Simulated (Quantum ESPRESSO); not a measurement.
# AlAs: band edges, effective masses and transport, part 3 of 5

Wanted: the gap, valleys, effective masses and constant-relaxation-time transport of AlAs.

Quantum ESPRESSO 7.5; DFT PBEsol, scalar-relativistic, plane waves, GBRV ultrasoft pseudopotentials.

So far, gap on the ground-state mesh (eV): step 2 (a first look on a coarse mesh) 1.31; step 3 (relaxation) 1.33. The relaxed cell has a = 5.679 Å (conventional setting).

## 4. Ground state

The self-consistent density of the unstrained cell, on which its band runs build.

The input, scf.in:

```
&control
   calculation = 'scf'
   prefix = 'x'
   outdir = './tmp'
   pseudo_dir = './pseudo'
   tprnfor = .true.
   tstress = .true.
/
&system
   ibrav = 0
   nat = 2
   ntyp = 2
   ecutwfc = 40.0
   ecutrho = 240.0
   occupations = 'fixed'
   nbnd = 6
/
&electrons
   conv_thr = 1.0d-12
   mixing_beta = 0.7
   electron_maxstep = 100
/
ATOMIC_SPECIES
 Al     26.9815  Al.upf
 As     74.9216  As.upf
CELL_PARAMETERS angstrom
     0.000000000    2.839709429    2.839709429
     2.839709429    0.000000000    2.839709429
     2.839709429    2.839709429    0.000000000
ATOMIC_POSITIONS crystal
 Al     0.000000000   0.000000000   0.000000000
 As     0.250000000   0.250000000   0.250000000
K_POINTS automatic
 8 8 8 0 0 0
```

Started as:

```console
$ OMP_NUM_THREADS=1 mpirun -n 4 pw.x -nk 4 -in scf.in > scf.out
```

The log of the run:

```text
[banner, memory and clock lines left out]
Program PWSCF v.7.5

     Message from routine setup:
     using ibrav=0 with symmetry is DISCOURAGED, use correct ibrav instead

     G-vector sticks info

     bravais-lattice index     =            0
     lattice parameter (alat)  =       7.5891  a.u.
     unit-cell volume          =     309.0639 (a.u.)^3
     number of atoms/cell      =            2
     number of atomic types    =            2
     number of electrons       =         8.00
     number of Kohn-Sham states=            6
     kinetic-energy cutoff     =      40.0000  Ry
     charge density cutoff     =     240.0000  Ry
     scf convergence threshold =      1.0E-12
     mixing beta               =       0.7000
     number of iterations used =            8  plain     mixing
     Exchange-correlation= SLA  PW   PSX  PSC
                           (   1   4  10   8   0   0   0)

     celldm(1)=   7.589056  celldm(2)=   0.000000  celldm(3)=   0.000000
     celldm(4)=   0.000000  celldm(5)=   0.000000  celldm(6)=   0.000000

     crystal axes: (cart. coord. in units of alat)
               a(1) = (   0.000000   0.707107   0.707107 )
               a(2) = (   0.707107   0.000000   0.707107 )
               a(3) = (   0.707107   0.707107   0.000000 )

     reciprocal axes: (cart. coord. in units 2 pi/alat)
               b(1) = ( -0.707107  0.707107  0.707107 )
               b(2) = (  0.707107 -0.707107  0.707107 )
               b(3) = (  0.707107  0.707107 -0.707107 )

     PseudoPot. # 1 for Al read from file:
     ./pseudo/Al.upf
     Pseudo is Ultrasoft + core correction, Zval =  3.0
     Using radial grid of  893 points,  3 beta functions with:
                l(1) =   0
                l(2) =   1
                l(3) =   2
     Q(r) pseudized with  8 coefficients,  rinner =    0.900   0.900   0.900
                                                       0.900   0.900

     PseudoPot. # 2 for As read from file:
     ./pseudo/As.upf
     Pseudo is Ultrasoft + core correction, Zval =  5.0
     Using radial grid of  875 points,  6 beta functions with:
                l(1) =   0
                l(2) =   0
                l(3) =   1
                l(4) =   1
                l(5) =   2
                l(6) =   2
     Q(r) pseudized with  8 coefficients,  rinner =    1.300   1.300   1.300
                                                       1.300   1.300

     atomic species   valence    mass     pseudopotential
     Al                3.00    26.98150     Al( 1.00)
     As                5.00    74.92160     As( 1.00)

     24 Sym. Ops. (no inversion) found

   Cartesian axes

     site n.     atom                  positions (alat units)
         1        Al     tau(   1) = (   0.0000000   0.0000000   0.0000000  )
         2        As     tau(   2) = (   0.3535534   0.3535534   0.3535534  )

     number of k points=    29
                       cart. coord. in units 2pi/alat
        k(    1) = (   0.0000000   0.0000000   0.0000000), wk =   0.0039062
        k(    2) = (   0.0883883   0.0883883  -0.0883883), wk =   0.0312500
        k(    3) = (   0.1767767   0.1767767  -0.1767767), wk =   0.0312500
        k(    4) = (   0.2651650   0.2651650  -0.2651650), wk =   0.0312500
        k(    5) = (  -0.3535534  -0.3535534   0.3535534), wk =   0.0156250
        k(    6) = (   0.1767767   0.0000000   0.0000000), wk =   0.0234375
        k(    7) = (   0.2651650   0.0883883  -0.0883883), wk =   0.0937500
        k(    8) = (   0.3535534   0.1767767  -0.1767767), wk =   0.0937500
        k(    9) = (  -0.2651650  -0.4419417   0.4419417), wk =   0.0937500
        k(   10) = (  -0.1767767  -0.3535534   0.3535534), wk =   0.0937500
        k(   11) = (  -0.0883883  -0.2651650   0.2651650), wk =   0.0937500
        k(   12) = (   0.0000000  -0.1767767   0.1767767), wk =   0.0468750
        k(   13) = (   0.3535534   0.0000000   0.0000000), wk =   0.0234375
        k(   14) = (   0.4419417   0.0883883  -0.0883883), wk =   0.0937500
        k(   15) = (  -0.1767767  -0.5303301   0.5303301), wk =   0.0937500
        k(   16) = (  -0.0883883  -0.4419417   0.4419417), wk =   0.0937500
[...]
k(   22) = (   0.3535534   0.1767767   0.0000000), wk =   0.0937500
        k(   23) = (  -0.2651650  -0.4419417   0.6187184), wk =   0.1875000
        k(   24) = (  -0.1767767  -0.3535534   0.5303301), wk =   0.0937500
        k(   25) = (  -0.1767767  -0.5303301   0.7071068), wk =   0.0937500
        k(   26) = (  -0.0883883  -0.4419417   0.6187184), wk =   0.1875000
        k(   27) = (   0.0000000  -0.3535534   0.5303301), wk =   0.0937500
        k(   28) = (  -0.7071068   0.1767767  -0.0000000), wk =   0.0468750
        k(   29) = (  -0.7071068   0.3535534   0.0000000), wk =   0.0234375

     Dense  grid:    19579 G-vectors     FFT dimensions: (  40,  40,  40)

     Smooth grid:    10489 G-vectors     FFT dimensions: (  32,  32,  32)

     Initial potential from superposition of free atoms

     starting charge       7.9974, renormalised to       8.0000
     Starting wfcs are    8 randomized atomic wfcs

     per-process dynamical memory:    19.9 Mb

     Self-consistent Calculation

     iteration #  1     ecut=    40.00 Ry     beta= 0.70
     Davidson diagonalization with overlap
     ethr =  1.00E-02,  avg # of iterations =  2.9

     Threshold (ethr) on eigenvalues was too large:
     Diagonalizing with lowered threshold

     Davidson diagonalization with overlap
     ethr =  7.57E-04,  avg # of iterations =  1.1

     total energy              =     -46.69901048 Ry
     estimated scf accuracy    <       0.06161114 Ry

     iteration #  2     ecut=    40.00 Ry     beta= 0.70
     Davidson diagonalization with overlap
     ethr =  7.70E-04,  avg # of iterations =  2.0

     total energy              =     -46.70911449 Ry
     estimated scf accuracy    <       0.00707271 Ry

     iteration #  3     ecut=    40.00 Ry     beta= 0.70
     Davidson diagonalization with overlap
     ethr =  8.84E-05,  avg # of iterations =  2.8

     total energy              =     -46.71035581 Ry
     estimated scf accuracy    <       0.00028756 Ry

     iteration #  4     ecut=    40.00 Ry     beta= 0.70
     Davidson diagonalization with overlap
     ethr =  3.59E-06,  avg # of iterations =  4.7

     total energy              =     -46.71037151 Ry
     estimated scf accuracy    <       0.00001820 Ry

     iteration #  5     ecut=    40.00 Ry     beta= 0.70
     Davidson diagonalization with overlap
     ethr =  2.27E-07,  avg # of iterations =  4.1

     total energy              =     -46.71037997 Ry
     estimated scf accuracy    <       0.00000039 Ry

     iteration #  6     ecut=    40.00 Ry     beta= 0.70
     Davidson diagonalization with overlap
     ethr =  4.85E-09,  avg # of iterations =  5.6

     total energy              =     -46.71038093 Ry
     estimated scf accuracy    <       0.00000002 Ry

     iteration #  7     ecut=    40.00 Ry     beta= 0.70
     Davidson diagonalization with overlap
     ethr =  2.86E-10,  avg # of iterations =  4.0

     total energy              =     -46.71038094 Ry
     estimated scf accuracy    <       0.00000001 Ry

     iteration #  8     ecut=    40.00 Ry     beta= 0.70
     Davidson diagonalization with overlap
     ethr =  1.78E-10,  avg # of iterations =  2.7

     total energy              =     -46.71038094 Ry
     estimated scf accuracy    <          4.8E-11 Ry

     iteration #  9     ecut=    40.00 Ry     beta= 0.70
     Davidson diagonalization with overlap
     ethr =  5.98E-13,  avg # of iterations =  8.3

     total energy              =     -46.71038094 Ry
     estimated scf accuracy    <          2.2E-11 Ry

     iteration # 10     ecut=    40.00 Ry     beta= 0.70
     Davidson diagonalization with overlap
     ethr =  2.81E-13,  avg # of iterations =  1.5

     total energy              =     -46.71038094 Ry
     estimated scf accuracy    <          3.2E-12 Ry

     iteration # 11     ecut=    40.00 Ry     beta= 0.70
     Davidson diagonalization with overlap
     ethr =  1.00E-13,  avg # of iterations =  2.2

     End of self-consistent calculation

          k = 0.0000 0.0000 0.0000 (  1363 PWs)   bands (ev):

    -7.1645   4.6928   4.6928   4.6928   6.5623   8.9217

          k = 0.0884 0.0884-0.0884 (  1321 PWs)   bands (ev):

    -7.0128   3.2406   4.5305   4.5305   7.3422   9.2043

          k = 0.1768 0.1768-0.1768 (  1332 PWs)   bands (ev):

    -6.5918   1.2859   4.2114   4.2114   7.1828   9.5450

          k = 0.2652 0.2652-0.2652 (  1329 PWs)   bands (ev):

    -6.0474  -0.2555   3.9575   3.9575   6.8411   9.4290

          k =-0.3536-0.3536 0.3536 (  1308 PWs)   bands (ev):

    -5.7567  -0.8878   3.8654   3.8654   6.7119   9.3118

          k = 0.1768 0.0000 0.0000 (  1323 PWs)   bands (ev):

    -6.9618   3.2825   4.1906   4.1906   8.0112   8.2610

          k = 0.2652 0.0884-0.0884 (  1334 PWs)   bands (ev):

    -6.6283   1.7902   3.8042   3.8373   7.9431   8.7265

          k = 0.3536 0.1768-0.1768 (  1327 PWs)   bands (ev):

    -6.1111   0.2257   3.3593   3.5820   7.6500   9.1589

          k =-0.2652-0.4419 0.4419 (  1325 PWs)   bands (ev):

    -5.6966  -0.7027   2.9796   3.5936   7.5102   9.0795

          k =-0.1768-0.3536 0.3536 (  1323 PWs)   bands (ev):

    -5.7976  -0.4921   2.8394   3.8270   7.6123   9.2251

          k =-0.0884-0.2652 0.2652 (  1329 PWs)   bands (ev):

    -6.2957   0.7068   3.0143   4.2007   7.9083   9.6742

          k = 0.0000-0.1768 0.1768 (  1321 PWs)   bands (ev):

    -6.7699   2.2193   3.6279   4.5274   8.0107   9.0582

          k = 0.3536 0.0000 0.0000 (  1331 PWs)   bands (ev):

    -6.3944   1.4589   3.3446   3.3446   7.1857   8.3599

          k = 0.4419 0.0884-0.0884 (  1317 PWs)   bands (ev):

    -5.9582   0.4486   2.7199   3.0733   7.1167   8.3646

          k =-0.1768-0.5303 0.5303 (  1318 PWs)   bands (ev):

    -5.5290  -0.3607   1.9478   3.0722   7.1581   9.7636

          k =-0.0884-0.4419 0.4419 (  1316 PWs)   bands (ev):

    -5.4670  -0.4383   1.5309   3.3387   7.4506  10.4614

          k = 0.0000-0.3536 0.3536 (  1320 PWs)   bands (ev):

[...]
k = 0.5303-0.0000 0.0000 (  1323 PWs)   bands (ev):

[...]
k =-0.0884-0.6187 0.6187 (  1313 PWs)   bands (ev):

[...]
k = 0.0000-0.5303 0.5303 (  1306 PWs)   bands (ev):

[...]
k =-0.7071 0.0000 0.0000 (  1298 PWs)   bands (ev):

[...]
k = 0.3536 0.1768 0.0000 (  1322 PWs)   bands (ev):

[...]
k =-0.2652-0.4419 0.6187 (  1317 PWs)   bands (ev):

[...]
k =-0.1768-0.3536 0.5303 (  1316 PWs)   bands (ev):

[...]
k =-0.1768-0.5303 0.7071 (  1330 PWs)   bands (ev):

    -5.5596  -0.1295   2.1247   2.6428   7.4076   8.3141

          k =-0.0884-0.4419 0.6187 (  1315 PWs)   bands (ev):

    -5.2882  -0.4167   1.4719   2.4773   7.8160   9.7090

          k = 0.0000-0.3536 0.5303 (  1318 PWs)   bands (ev):

    -5.3847  -0.2989   1.3268   2.7953   8.2734   9.8699

          k =-0.7071 0.1768-0.0000 (  1312 PWs)   bands (ev):

    -5.1981  -0.5884   1.9885   2.1371   7.0963   8.0025

          k =-0.7071 0.3536 0.0000 (  1316 PWs)   bands (ev):

    -5.1818  -0.3954   1.5029   1.8471   8.9306  10.2499

     highest occupied, lowest unoccupied level (ev):     4.6928    6.0254

!    total energy              =     -46.71038094 Ry
     estimated scf accuracy    <          2.2E-13 Ry

     The total energy is the sum of the following terms:
     one-electron contribution =       3.96878924 Ry
     hartree contribution      =       1.63143188 Ry
     xc contribution           =     -35.54446041 Ry
     ewald contribution        =     -16.76614165 Ry

     convergence has been achieved in  11 iterations

     Forces acting on atoms (cartesian axes, Ry/au):

     atom    1 type  1   force =     0.00000000    0.00000000    0.00000000
     atom    2 type  2   force =     0.00000000    0.00000000   -0.00000000

     Total force =     0.000000     Total SCF correction =     0.000000

     Computing stress (Cartesian axis) and pressure

          total   stress  (Ry/bohr**3)                   (kbar)     P=        0.02
   0.00000016  -0.00000000  -0.00000000            0.02       -0.00       -0.00
  -0.00000000   0.00000016  -0.00000000           -0.00        0.02       -0.00
  -0.00000000  -0.00000000   0.00000016           -0.00       -0.00        0.02

     XML data file, charge density, pseudopotentials, collected wavefunctions
```

It took 3 s on 4 MPI ranks of Arm Neoverse V1, shared host; peak memory 0.08 GiB.

At this level the gap is 1.33 eV on the k-mesh of the self-consistent run, which can miss the band edges.

## 5. Bands over the whole zone

A mesh of 18×18×18 points at fixed density shows where the extrema lie and feeds the interpolation.

The input, nscf.in:

```
&control
  verbosity = 'high'
   calculation = 'nscf'
   prefix = 'x'
   outdir = './tmp'
   pseudo_dir = './pseudo'
/
&system
  nbnd = 12
   ibrav = 0
   nat = 2
   ntyp = 2
   ecutwfc = 40.0
   ecutrho = 240.0
   occupations = 'fixed'
/
&electrons
  diago_full_acc = .true.
  diago_thr_init = 1.0d-9
   conv_thr = 1.0d-12
   mixing_beta = 0.7
   electron_maxstep = 100
/
ATOMIC_SPECIES
 Al     26.9815  Al.upf
 As     74.9216  As.upf
CELL_PARAMETERS angstrom
     0.000000000    2.839709429    2.839709429
     2.839709429    0.000000000    2.839709429
     2.839709429    2.839709429    0.000000000
ATOMIC_POSITIONS crystal
 Al     0.000000000   0.000000000   0.000000000
 As     0.250000000   0.250000000   0.250000000
K_POINTS automatic
 18 18 18 0 0 0
```

Started as:

```console
$ OMP_NUM_THREADS=1 mpirun -n 4 pw.x -nk 4 -in nscf.in > nscf.out
```

The log of the run:

```text
[banner, memory and clock lines left out]
Program PWSCF v.7.5

     Atomic positions and unit cell read from directory:
     ./tmp/x.save/

     Message from routine setup:
     using ibrav=0 with symmetry is DISCOURAGED, use correct ibrav instead

     G-vector sticks info

     bravais-lattice index     =            0
     lattice parameter (alat)  =       7.5891  a.u.
     unit-cell volume          =     309.0639 (a.u.)^3
     number of atoms/cell      =            2
     number of atomic types    =            2
     number of electrons       =         8.00
     number of Kohn-Sham states=           12
     kinetic-energy cutoff     =      40.0000  Ry
     charge density cutoff     =     240.0000  Ry
     Exchange-correlation= SLA  PW   PSX  PSC
                           (   1   4  10   8   0   0   0)

     celldm(1)=   7.589056  celldm(2)=   0.000000  celldm(3)=   0.000000
     celldm(4)=   0.000000  celldm(5)=   0.000000  celldm(6)=   0.000000

     crystal axes: (cart. coord. in units of alat)
               a(1) = (   0.000000   0.707107   0.707107 )
               a(2) = (   0.707107   0.000000   0.707107 )
               a(3) = (   0.707107   0.707107   0.000000 )

     reciprocal axes: (cart. coord. in units 2 pi/alat)
               b(1) = ( -0.707107  0.707107  0.707107 )
               b(2) = (  0.707107 -0.707107  0.707107 )
               b(3) = (  0.707107  0.707107 -0.707107 )

     PseudoPot. # 1 for Al read from file:
     ./pseudo/Al.upf
     Pseudo is Ultrasoft + core correction, Zval =  3.0
     Using radial grid of  893 points,  3 beta functions with:
                l(1) =   0
                l(2) =   1
                l(3) =   2
     Q(r) pseudized with  8 coefficients,  rinner =    0.900   0.900   0.900
                                                       0.900   0.900

     PseudoPot. # 2 for As read from file:
     ./pseudo/As.upf
     Pseudo is Ultrasoft + core correction, Zval =  5.0
     Using radial grid of  875 points,  6 beta functions with:
                l(1) =   0
                l(2) =   0
                l(3) =   1
                l(4) =   1
                l(5) =   2
                l(6) =   2
     Q(r) pseudized with  8 coefficients,  rinner =    1.300   1.300   1.300
                                                       1.300   1.300

     atomic species   valence    mass     pseudopotential
     Al                3.00    26.98150     Al( 1.00)
     As                5.00    74.92160     As( 1.00)

     24 Sym. Ops. (no inversion) found

   Cartesian axes

     site n.     atom                  positions (alat units)
         1        Al     tau(   1) = (   0.0000000   0.0000000   0.0000000  )
         2        As     tau(   2) = (   0.3535534   0.3535534   0.3535534  )

   Crystallographic axes

     site n.     atom                  positions (cryst. coord.)
         1        Al     tau(   1) = (  0.0000000  0.0000000  0.0000000  )
         2        As     tau(   2) = (  0.2500000  0.2500000  0.2500000  )

     number of k points=   195
                       cart. coord. in units 2pi/alat
        k(    1) = (   0.0000000   0.0000000   0.0000000), wk =   0.0003429
        k(    2) = (   0.0392837   0.0392837  -0.0392837), wk =   0.0027435
        k(    3) = (   0.0785674   0.0785674  -0.0785674), wk =   0.0027435
        k(    4) = (   0.1178511   0.1178511  -0.1178511), wk =   0.0027435
        k(    5) = (   0.1571348   0.1571348  -0.1571348), wk =   0.0027435
        k(    6) = (   0.1964186   0.1964186  -0.1964186), wk =   0.0027435
        [...]

                       cryst. coord.
        k(    1) = (   0.0000000   0.0000000   0.0000000), wk =   0.0003429
        k(    2) = (  -0.0000000  -0.0000000   0.0555556), wk =   0.0027435
        k(    3) = (  -0.0000000  -0.0000000   0.1111111), wk =   0.0027435
        k(    4) = (   0.0000000   0.0000000   0.1666667), wk =   0.0027435
        k(    5) = (  -0.0000000  -0.0000000   0.2222222), wk =   0.0027435
        k(    6) = (  -0.0000000  -0.0000000   0.2777778), wk =   0.0027435
        [...]

     Dense  grid:    19579 G-vectors     FFT dimensions: (  40,  40,  40)

     Smooth grid:    10489 G-vectors     FFT dimensions: (  32,  32,  32)

     Dynamical RAM for                 wfc:       0.24 MB

     Dynamical RAM for     wfc (w. buffer):       0.24 MB

     Dynamical RAM for           str. fact:       0.60 MB

     Dynamical RAM for           local pot:       0.00 MB

     Dynamical RAM for          nlocal pot:       0.54 MB

     Dynamical RAM for                qrad:       2.49 MB

     Dynamical RAM for          rho,v,vnew:       2.36 MB

     Dynamical RAM for           G-vectors:       1.20 MB

     Dynamical RAM for          h,s,v(r/c):       0.03 MB

     Dynamical RAM for          <psi|beta>:       0.00 MB

     Dynamical RAM for                 psi:       0.48 MB

     Dynamical RAM for                hpsi:       0.48 MB

     Dynamical RAM for                spsi:       0.48 MB

     Dynamical RAM for      wfcinit/wfcrot:       0.49 MB

     Dynamical RAM for           addusdens:      14.19 MB

     The potential is recalculated from file :
     ./tmp/x.save/charge-density

     Starting wfcs are    8 randomized atomic wfcs +    4 random wfcs

     Band Structure Calculation
     Davidson diagonalization with overlap

     Computing kpt #:     1  of    49 on this pool

     Computing kpt #:     2  of    49 on this pool

     Computing kpt #:     3  of    49 on this pool

     Computing kpt #:     4  of    49 on this pool

     Computing kpt #:     5  of    49 on this pool

     Computing kpt #:     6  of    49 on this pool

     Computing kpt #:     7  of    49 on this pool

     Computing kpt #:     8  of    49 on this pool

     Computing kpt #:     9  of    49 on this pool

     Computing kpt #:    10  of    49 on this pool

     Computing kpt #:    11  of    49 on this pool

     Computing kpt #:    12  of    49 on this pool

     Computing kpt #:    13  of    49 on this pool

     Computing kpt #:    14  of    49 on this pool

     Computing kpt #:    15  of    49 on this pool

     Computing kpt #:    16  of    49 on this pool

[...]
Computing kpt #:    42  of    49 on this pool

     Computing kpt #:    43  of    49 on this pool

     Computing kpt #:    44  of    49 on this pool

     Computing kpt #:    45  of    49 on this pool

     Computing kpt #:    46  of    49 on this pool

     Computing kpt #:    47  of    49 on this pool

     Computing kpt #:    48  of    49 on this pool

     Computing kpt #:    49  of    49 on this pool

     ethr =  1.00E-09,  avg # of iterations = 51.1

     End of band structure calculation

          k = 0.0000 0.0000 0.0000 (  1363 PWs)   bands (ev):

    -7.1645   4.6928   4.6928   4.6928   6.5623   8.9217   8.9217   8.9217
    13.3228  13.6981  13.6981  16.0169

          k = 0.0393 0.0393-0.0393 (  1339 PWs)   bands (ev):

    -7.1341   4.2773   4.6574   4.6574   6.8760   8.9534   8.9855   8.9855
    13.5009  13.5087  13.5087  15.8339

          k = 0.0786 0.0786-0.0786 (  1327 PWs)   bands (ev):

    -7.0442   3.4616   4.5614   4.5614   7.2876   9.1531   9.1531   9.1835
    13.1534  13.1534  13.9453  15.4933

          k = 0.1179 0.1179-0.1179 (  1321 PWs)   bands (ev):

    -6.8984   2.5711   4.4281   4.4281   7.3818   9.3584   9.3584   9.7741
    12.8887  12.8887  14.2369  15.5390

     [... levels at further points cut ...]
          k =-0.7071 0.3143-0.0000 (  1324 PWs)   bands (ev):

    -5.1828  -0.4091   1.5325   1.8630   8.7037   9.8061  10.5556  11.1126
    15.1762  16.9225  17.1830  18.5356

     highest occupied, lowest unoccupied level (ev):     4.6928    6.0254

     XML data file, pseudopotentials, collected wavefunctions
```

Run time: 13 s. Hardware: 4 MPI ranks; peak memory 0.08 GiB; 51 s of CPU time.

Numbers from this step:

```yaml
gap_on_the_band_mesh: 1.333 eV
```

[end of part 3 of 5]

[Launcher and loader lines and one remark on files are left out of these logs.]

[Logs are printed without paths, hosts, clocks, repeated set-up lines and the standing remarks that a program may print on its own settings, such as how far it seeks lower states.]

[Hosts, paths, dates, database ids (printed as entryN), source tags and the programs' standing remarks are cut or masked in the printed files.]
